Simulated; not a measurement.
# The 2H-WSeTe bilayer (2H stacking) under a gate, part 3 of 3

How does the 2H-WSeTe bilayer (2H stacking) take up charge from its gate?

Plane-wave DFT, PBE-D3(BJ), built-in PAW.

So far. Step 8 (Gated layer, added electrons -1×10¹³ per cm², start …): Against the uncharged case this takes -1.11 V.

### 9. Gated layer, added electrons -3×10¹³ per cm², start atoms

Contents of input.yaml:

```yaml
crystal:
  lattice:
    - [3.3915398109, 0.0, 0.0]
    - [-1.6957699055, 2.9371596342, 0.0]
    - [0.0, 0.0, 51.0517989722]
  atoms:
    - { symbol: Te, position: [0.3333333333, 0.6666666667, 0.4005735432] }
    - { symbol: W, position: [0.0, 0.0, 0.4374206341] }
    - { symbol: Se, position: [0.3333333333, 0.6666666667, 0.4693975058] }
    - { symbol: Te, position: [0.0, 0.0, 0.5305688059] }
    - { symbol: W, position: [0.3333333333, 0.6666666667, 0.5674488132] }
    - { symbol: Se, position: [0.0, 0.0, 0.5994264568] }
  periodic: [true, true, false]
  symmetry: { detect: true }
total_charge: 0.029884
kpoints:
  mp_grid: { grid: [48, 48, 1] }
hamiltonian:
  xc: pbe
  dispersion: d3bj
scf:
  occupations: { method: fermi_dirac, width: 0.02585 }
  convergence: { dr2_threshold: 1.0e-10 }
output:
  forces: true
  eigenvalues: true
  write_potential: true
  write_density: true
  volumetric_format: npy
external_charges:
  - { charge: 0, barrier: 10, axis: 3, height: 34.102, sigma: 0.25 }
  - { charge: -0.029884, axis: 3, height: 35.602, sigma: 0.5 }
```

Launch:

```sh
dft run input.yaml --threads 4 --pin off --max-ram 16384MiB --backend cpu --events-out ev --progress --plain --runs-dir out
```

Numbers of over 12 decimals in the logs are rounded to 6 here.

The program printed:

```text
[...]
Crystal: 6 atoms, lattice volume = 508.552 Å³
Basis set: ecut = 420 eV, 9963 PW (Γ), exchange–correlation on 48×48×720 points (8 copies of the dense FFT grid, shifted against one another)
Bands: 56, of which v1, the nominal top of the filled ones, is band 46 counted from 1 (45 counted from 0)
Symmetry: 6 space group operations
[...]
k-points: 217 of 2304 (time reversal used)
[...]
--- Band table (eV; the first three rows and the last of 217) ---
  k-point 0: bands = [... 42 lower, -6.4187, -6.4187, -6.2012, -5.6990, -3.3850, -3.3850, -2.6881, -2.6881, ... 6 higher]
  k-point 1: bands = [... 42 lower, -6.4437, -6.4276, -6.1847, -5.7047, -3.4005, -3.3808, -2.7095, -2.6832, ... 6 higher]
  k-point 2: bands = [... 42 lower, -6.5026, -6.4536, -6.1524, -5.7219, -3.4426, -3.3697, -2.7691, -2.7076, ... 6 higher]
  k-point 216: bands = [... 42 lower, -8.3089, -7.7021, -6.2831, -5.6760, -4.7667, -4.1501, -4.0285, -3.1575, ... 6 higher]
[key lines of the parts left out:]
SCF converged after 24 iterations
Free energy (F): -45671.752725 eV
Fermi energy:    -5.700781 eV
```

Wall time 8.7 min (4 threads of Arm Neoverse V1, shared host); peak memory 3.8 GiB; 35 min of CPU time.

Against the uncharged case this takes -2.58 V.

### 10. Gated layer, added electrons -6×10¹³ per cm²

input.yaml, the sections that differ from step 9:

```yaml
total_charge: 0.059769
kpoints:
  mp_grid: { grid: [48, 48, 1] }
  band_path:
    path: [[0, 0, 0], [0.5, 0, 0], [0.33333333, 0.33333333, 0], [0, 0, 0]]
    npoints: 16
output:
  forces: true
  eigenvalues: true
  dos: { projected: true, e_range: [-3, 3], de: 0.01 }
  write_potential: true
  write_density: true
  volumetric_format: npy
  elf: true
external_charges:
  - { charge: 0, barrier: 10, axis: 3, height: 34.102, sigma: 0.25 }
  - { charge: -0.059769, axis: 3, height: 35.602, sigma: 0.5 }
# crystal, hamiltonian, scf: as in step 9
```

The program printed:

```text
[...]
Crystal: 6 atoms, lattice volume = 508.552 Å³
Basis set: ecut = 420 eV, 9963 PW (Γ), exchange–correlation on 48×48×720 points (8 copies of the dense FFT grid, shifted against one another)
Bands: 56, of which v1, the nominal top of the filled ones, is band 46 counted from 1 (45 counted from 0)
Symmetry: 6 space group operations
[...]
k-points: 217 of 2304 (time reversal used)
[...]
--- Band table (eV; the first three rows and the last of 217) ---
  k-point 0: bands = [... 42 lower, -7.4831, -7.4831, -7.2465, -6.7468, -4.4769, -4.4769, -3.7273, -3.7273, ... 6 higher]
  k-point 1: bands = [... 42 lower, -7.5079, -7.4921, -7.2311, -6.7520, -4.4923, -4.4726, -3.7480, -3.7223, ... 6 higher]
  k-point 2: bands = [... 42 lower, -7.5673, -7.5183, -7.2009, -6.7679, -4.5343, -4.4616, -3.8114, -3.7936, ... 6 higher]
  k-point 216: bands = [... 42 lower, -9.3933, -8.7426, -7.3749, -6.7411, -5.8592, -5.2170, -5.1133, -4.2098, ... 6 higher]
[key lines of the parts left out:]
SCF converged after 24 iterations
Free energy (F): -45671.505667 eV
Fermi energy:    -6.787958 eV
```

It took 9.6 min on 4 threads; peak memory 3.8 GiB.

The density of states has structure finer than the step of the table below, so its rows give means over 0.2 eV, whole bins alone (the curve runs from -3 to 1.99 eV). Peaks (eV: height): -2.64: 8.21, -2.59: 11.0, -1.95: 14.0, -1.06: 11.4, -0.38: 13.2, 1.66: 9.38, 1.84: 10.4.

Density of states against energy, zero at the Fermi level; means over each step:

```tsv
energy (eV)	density of states (states/eV a cell)
-2.8	4.33
-2.6	7.53
-2.4	4.80
-2.2	4.25
-2.0	6.81
-1.8	5.35
-1.6	5.44
-1.4	4.26
-1.2	4.17
-1.0	7.36
-0.8	2.85
-0.6	1.93
-0.4	5.39
-0.2	2.93
0.0	0.978
0.2	0
0.4	0
0.6	0
0.8	0.434
1.0	2.16
1.2	3.40
1.4	1.95
1.6	5.34
1.8	8.60
```

Against the uncharged case this takes -4.76 V.

### 11. Gated layer, added electrons -10×10¹³ per cm²

input.yaml, as its differences from that of step 10:

```diff
@@ -14,3 +14,3 @@
   symmetry: { detect: true }
-total_charge: 0.059769
+total_charge: 0.099615
 kpoints:
@@ -36,2 +36,2 @@
   - { charge: 0, barrier: 10, axis: 3, height: 34.102, sigma: 0.25 }
-  - { charge: -0.059769, axis: 3, height: 35.602, sigma: 0.5 }
+  - { charge: -0.099615, axis: 3, height: 35.602, sigma: 0.5 }
```

The program printed:

```text
[...]
Crystal: 6 atoms, lattice volume = 508.552 Å³
Basis set: ecut = 420 eV, 9963 PW (Γ), exchange–correlation on 48×48×720 points (8 copies of the dense FFT grid, shifted against one another)
Bands: 56, of which v1, the nominal top of the filled ones, is band 46 counted from 1 (45 counted from 0)
Symmetry: 6 space group operations
[...]
k-points: 217 of 2304 (time reversal used)
[...]
--- Band table (eV; the first three rows and the last of 217) ---
  k-point 0: bands = [... 42 lower, -8.9241, -8.9241, -8.6556, -8.1560, -5.9280, -5.9280, -5.1387, -5.1387, ... 6 higher]
  k-point 1: bands = [... 42 lower, -8.9477, -8.9331, -8.6421, -8.1608, -5.9434, -5.9237, -5.1590, -5.1336, ... 6 higher]
  k-point 2: bands = [... 42 lower, -9.0063, -8.9594, -8.6159, -8.1750, -5.9853, -5.9127, -5.2539, -5.2103, ... 6 higher]
  k-point 216: bands = [... 42 lower, -10.8383, -10.1489, -8.8259, -8.1792, -7.3105, -6.6614, -6.5596, -5.6305, ... 6 higher]
[key lines of the parts left out:]
SCF converged after 23 iterations
Free energy (F): -45671.082202 eV
Fermi energy:    -8.238390 eV
```

The job ended after 8.6 min (4 threads; peak memory 3.8 GiB; 34 min of CPU time).

The density of states has structure finer than the step of the table below, so its rows give means over 0.2 eV, whole bins alone (the curve runs from -3 to 1.99 eV). Peaks (eV: height): -2.56: 11.4, -1.93: 11.8, -1.89: 9.05, -1.06: 11.2, -0.35: 8.85, 1.66: 9.55, 1.72: 9.33.

The density of states by energy, zero at the Fermi level; means over each step:

```tsv
energy (eV)	density of states (states/eV a cell)
-2.8	4.36
-2.6	7.49
-2.4	4.89
-2.2	4.26
-2.0	6.47
-1.8	5.86
-1.6	5.45
-1.4	4.27
-1.2	4.29
-1.0	7.43
-0.8	2.94
-0.6	1.73
-0.4	4.70
-0.2	3.24
0.0	1.32
0.2	0
0.4	0
0.6	0
0.8	0.435
1.0	2.17
1.2	3.39
1.4	1.88
1.6	5.24
1.8	8.43
```

Against the uncharged case this takes -7.66 V.

### 12. The series together

This step: plane-wave DFT, PBE-D3(BJ), built-in PAW; charging by gates.

The potential behind each gate is read from every run and counted from the uncharged case.

Voltage on the gate against the layer's Fermi level, from the uncharged case. The gate voltage by added electrons:

```tsv
added electrons (10¹³ per cm²)	gate voltage (V)
-10.00	-7.66
-6.00	-4.76
-3.00	-2.58
-1.00	-1.11
0.00	0
1.00	1.20
3.00	2.78
6.00	5.00
10.00	7.77
```

Charge step over voltage step between neighbouring densities. Total capacitance against added electrons:

```tsv
added electrons (10¹³ per cm²)	total capacitance (µF/cm²)
-8.00	2.21
-4.50	2.21
-2.00	2.18
-0.50	1.44
0.50	1.34
2.00	2.02
4.50	2.16
8.00	2.32
```

Work function of the face away from the gate. Work function of the far face against added electrons:

```tsv
added electrons (1e13 /cm²)	work function of the far face (eV)
-10.00	3.99
-6.00	3.99
-3.00	3.99
-1.00	3.98
0.00	3.59
1.00	3.22
3.00	3.23
6.00	3.27
10.00	3.31
```

By hand: 10¹³ electrons per cm² are 0.001 e/Å², which by Gauss's law end a field of 0.181 V/Å. At 10×10¹³ holes per cm² the field towards a gate is 1.810 V/Å, which over the 5 Å from the outer atoms would drop 9.05 V; the run needs 7.66 V.

### 13. Varying the input

This step: plane-wave DFT, PBE-D3(BJ), built-in PAW.

A run with a changed input: it repeats the earlier run at 1 × 10¹³ added electrons per cm² with scf.occupations.method from fermi_dirac to cold, scf.occupations.width from 0.02585 to 0.2 and scf.convergence.dr2_threshold from 1e-10 to 1e-09.

input.yaml, the sections that differ from step 11:

```yaml
total_charge: -0.009961
kpoints:
  mp_grid: { grid: [48, 48, 1] }
scf:
  occupations: { method: cold, width: 0.2 }
  convergence: { dr2_threshold: 1.0e-09 }
output:
  forces: true
  eigenvalues: true
  write_potential: true
  write_density: true
  volumetric_format: npy
external_charges:
  - { charge: 0, barrier: 10, axis: 3, height: 34.102, sigma: 0.25 }
  - { charge: 0.009961, axis: 3, height: 35.602, sigma: 0.5 }
# crystal, hamiltonian: as in step 11
```

The program printed:

```text
[...]
Crystal: 6 atoms, lattice volume = 508.552 Å³
Basis set: ecut = 420 eV, 9963 PW (Γ), exchange–correlation on 48×48×720 points (8 copies of the dense FFT grid, shifted against one another)
Bands: 56, of which v1, the nominal top of the filled ones, is band 46 counted from 1 (45 counted from 0)
Symmetry: 6 space group operations
[...]
k-points: 217 of 2304 (time reversal used)
[...]
SCF iter   1: F=—  HF=-45672.669244 eV  |F-HF|=—  |Δ(HF+E_count)|=         —  Δρ=1.56e-2  dr2=4.35e0  ethr=3.10e-3  ⟨swp⟩=17.7  Hψ=80974  notcnv=0
[...]
SCF iter  23: F=-45671.980540 eV  HF=-45671.980540 eV  |F-HF|=2.33e-10  |Δ(HF+E_count)|=   1.70e-9  S|Δr|=    0.00e0  Δρ=1.18e-7  dr2=4.71e-10  ethr=1.00e-12  ⟨swp⟩=15.4  Hψ=97754  notcnv=0
SCF 1 converged in 23 iterations: F = -45671.980540 eV  dr2 = 4.71e-10
[...]
SCF converged after 23 iterations
Stability not checked: this state was not tested for a lower state beside it, because cold or Methfessel-Paxton smearing, or corrected tetrahedra, fill the levels in a way that the test cannot read (fill_not_monotonic; see scf.lower_state_search)
[...]
Free energy (F): -45671.980540 eV
[...]
Internal energy: -45671.978240 eV  (E = F + TS)
E sigma→0 (E₀):  -45671.979773 eV
Entropy (-TS):   -0.002300 eV (-0.383 meV/atom)
Fermi energy:    -3.510214 eV
[...]
--- Forces (eV/Å), atoms and charges each counted from 1 ---
  atom   1  Te    -0.00000000     0.00000000    -0.01225324
  atom   2  W      0.00000000     0.00000000     0.01724138
  atom   3  Se    -0.00000000    -0.00000000    -0.00453257
  atom   4  Te     0.00000000     0.00000000    -0.01130731
  atom   5  W     -0.00000000     0.00000000     0.01606405
  atom   6  Se     0.00000000     0.00000000    -0.01217577
  external charge   1     0.00000000     0.00000000     0.00786522
  external charge   2     0.00000000     0.00000000    -0.00090078
  max |Σ_I F_I| component, the external charges' with the atoms': 9.73e-7 eV/Å
--- Band table (eV; the first three rows and the last of 217) ---
  k-point 0: bands = [... 42 lower, -5.0673, -5.0673, -4.8427, -4.3281, -1.8999, -1.8999, -1.3741, -1.3741, ... 6 higher]
  k-point 1: bands = [... 42 lower, -5.0890, -5.0761, -4.8279, -4.3343, -1.9156, -1.8957, -1.3968, -1.3693, ... 6 higher]
  k-point 2: bands = [... 42 lower, -5.1413, -5.1018, -4.7974, -4.3532, -1.9583, -1.8849, -1.4594, -1.3566, ... 6 higher]
  k-point 216: bands = [... 42 lower, -6.8420, -6.3706, -4.7939, -4.3165, -3.2745, -2.7970, -2.5707, -1.7993, ... 6 higher]
```

Wall time 8.4 min (4 threads); peak memory 3.8 GiB.

```tsv
quantity	this run	earlier run	difference
potential beyond the upper barrier and gate, less the barrier, from the Fermi level (eV)	3.716	3.630	0.086
```

It moves by +0.086 eV.

The change shows in the results, which are not taken further.

### 14. Varying the input

This step: plane-wave DFT, PBE-D3(BJ), built-in PAW, but for the change named below.

Another changed input: it repeats the earlier run at 1 × 10¹³ added electrons per cm² with hamiltonian.xc from pbe to revpbe, basis.ecutwfc to 250 eV and accuracy to medium.

input.yaml, as its differences from that of step 13:

```diff
@@ -18,7 +18,7 @@
 hamiltonian:
-  xc: pbe
+  xc: revpbe
   dispersion: d3bj
 scf:
-  occupations: { method: cold, width: 0.2 }
-  convergence: { dr2_threshold: 1.0e-09 }
+  occupations: { method: fermi_dirac, width: 0.02585 }
+  convergence: { dr2_threshold: 1.0e-10 }
 output:
@@ -32 +32,4 @@
   - { charge: 0.009961, axis: 3, height: 35.602, sigma: 0.5 }
+basis:
+  ecutwfc: "250 eV"
+accuracy: medium
```

The program printed:

```text
Warning: basis.ecutwfc = 250 eV is below the records' recommended 420 eV, and the density's cutoff is lower with it unless basis.ecutrho_ratio is high enough to keep the records' density cutoff: compare with a run at a higher cutoff
[...]
Crystal: 6 atoms, lattice volume = 508.552 Å³
Basis set: ecut = 250 eV, 4697 PW (Γ), exchange–correlation on 36×36×540 points (8 copies of the dense FFT grid, shifted against one another)
Bands: 56, of which v1, the nominal top of the filled ones, is band 46 counted from 1 (45 counted from 0)
Symmetry: 6 space group operations
[...]
k-points: 217 of 2304 (time reversal used)
[...]
SCF iter   1: F=—  HF=-45710.808790 eV  |F-HF|=—  |Δ(HF+E_count)|=         —  Δρ=1.65e-2  dr2=4.34e0  ethr=3.10e-3  ⟨swp⟩=18.4  Hψ=78269  notcnv=0
[...]
SCF iter  20: F=-45709.989457 eV  HF=-45709.989457 eV  |F-HF|=4.84e-9  |Δ(HF+E_count)|=   6.16e-8  Δρ=5.89e-8  dr2=3.40e-11  ethr=1.00e-12  ⟨swp⟩=27.7  Hψ=126579  notcnv=0
SCF 1 converged in 20 iterations: F = -45709.989457 eV  dr2 = 3.40e-11
[...]
SCF converged after 20 iterations
Free energy (F): -45709.989457 eV
[...]
Internal energy: -45709.988596 eV  (E = F + TS)
E sigma→0 (E₀):  -45709.989027 eV
Entropy (-TS):   -0.000861 eV (-0.143 meV/atom)
Fermi energy:    -3.372364 eV
[...]
--- Forces (eV/Å), atoms and charges each counted from 1 ---
  atom   1  Te    -0.00000000     0.00000000    -0.05740724
  atom   2  W      0.00000000     0.00000000     0.17243129
  atom   3  Se    -0.00000000    -0.00000000     0.03598705
  atom   4  Te    -0.00000000    -0.00000000    -0.15607180
  atom   5  W     -0.00000000    -0.00000000     0.04006100
  atom   6  Se    -0.00000000     0.00000000    -0.04257633
  external charge   1     0.00000000     0.00000000     0.00840916
  external charge   2     0.00000000     0.00000000    -0.00083328
  max |Σ_I F_I| component, the external charges' with the atoms': 1.47e-7 eV/Å
--- Band table (eV; the first three rows and the last of 217) ---
  k-point 0: bands = [... 42 lower, -5.0147, -5.0147, -4.7956, -4.2923, -1.8786, -1.8786, -1.3357, -1.3357, ... 6 higher]
  k-point 1: bands = [... 42 lower, -5.0351, -5.0217, -4.7798, -4.2980, -1.8927, -1.8737, -1.3566, -1.3302, ... 6 higher]
  k-point 2: bands = [... 42 lower, -5.0896, -5.0472, -4.7494, -4.3169, -1.9336, -1.8627, -1.4166, -1.3175, ... 6 higher]
  k-point 216: bands = [... 42 lower, -6.8170, -6.3295, -4.7468, -4.2546, -3.2351, -2.7394, -2.4943, -1.7233, ... 6 higher]
```

Run time: 3.3 min. Hardware: 4 threads; peak memory 2 GiB.

```tsv
quantity	this run	earlier run	difference
potential beyond the upper barrier and gate, less the barrier, from the Fermi level (eV)	3.571	3.630	-0.059
```

It moves by -0.0592 eV.

The change shows in the results, which are not taken further.

### 15. Results

- gap with uncharged gates: 0.838 eV
- gate voltage at 10×10¹³ holes per cm²: -7.66 V
- gate voltage at 10×10¹³ electrons per cm²: +7.77 V
- total capacitance near 8×10¹³ holes per cm²: 2.21 µF/cm²

What this shows: Putting 10×10¹³ holes per cm² on the layer takes -7.66 V on the gate; how far the Fermi level moves against the bands is taken for single layers without spin and with an even electron count alone. Between the first holes and the first electrons the voltage runs over 2.31 V: the drop across the plates for that charge, plus the way of the Fermi level through the region of the 0.84 eV gap. The zero of the voltage lies where the smearing puts the uncharged Fermi level. Plates 5 Å apart would give 1.77 µF/cm² in vacuum; the computed total runs from 1.3 to 2.32 µF/cm². A value over that of the plates means that the screening charge has its centre outside the outer atoms; a low density of states works the other way. Few carriers sample few k-points, so the slopes at the lowest densities depend on the mesh and on the temperature. The gates are charged sheets behind model barriers, not atoms. Spin-orbit coupling is left out, which matters for the bands of elements this heavy.

[Logs are printed without paths, hosts, clocks, repeated set-up lines and the standing remarks that a program may print on its own settings, such as how far it seeks lower states.]

[Hosts, paths, dates, database ids (printed as entryN), source tags and the programs' standing remarks are cut or masked in the printed files.]

[Maps of the electrostatic potential energy from the program leave out the sawtooth potential of an applied field or a dipole correction, so their vacuum need not be flat; planar profiles and work functions include it.]

[The density of states shown here was stored with 400 of the rows of the run's finer table, so its peaks can read low, often by over a quarter, or be missed, and its means over a window can be off by a tenth or more.]
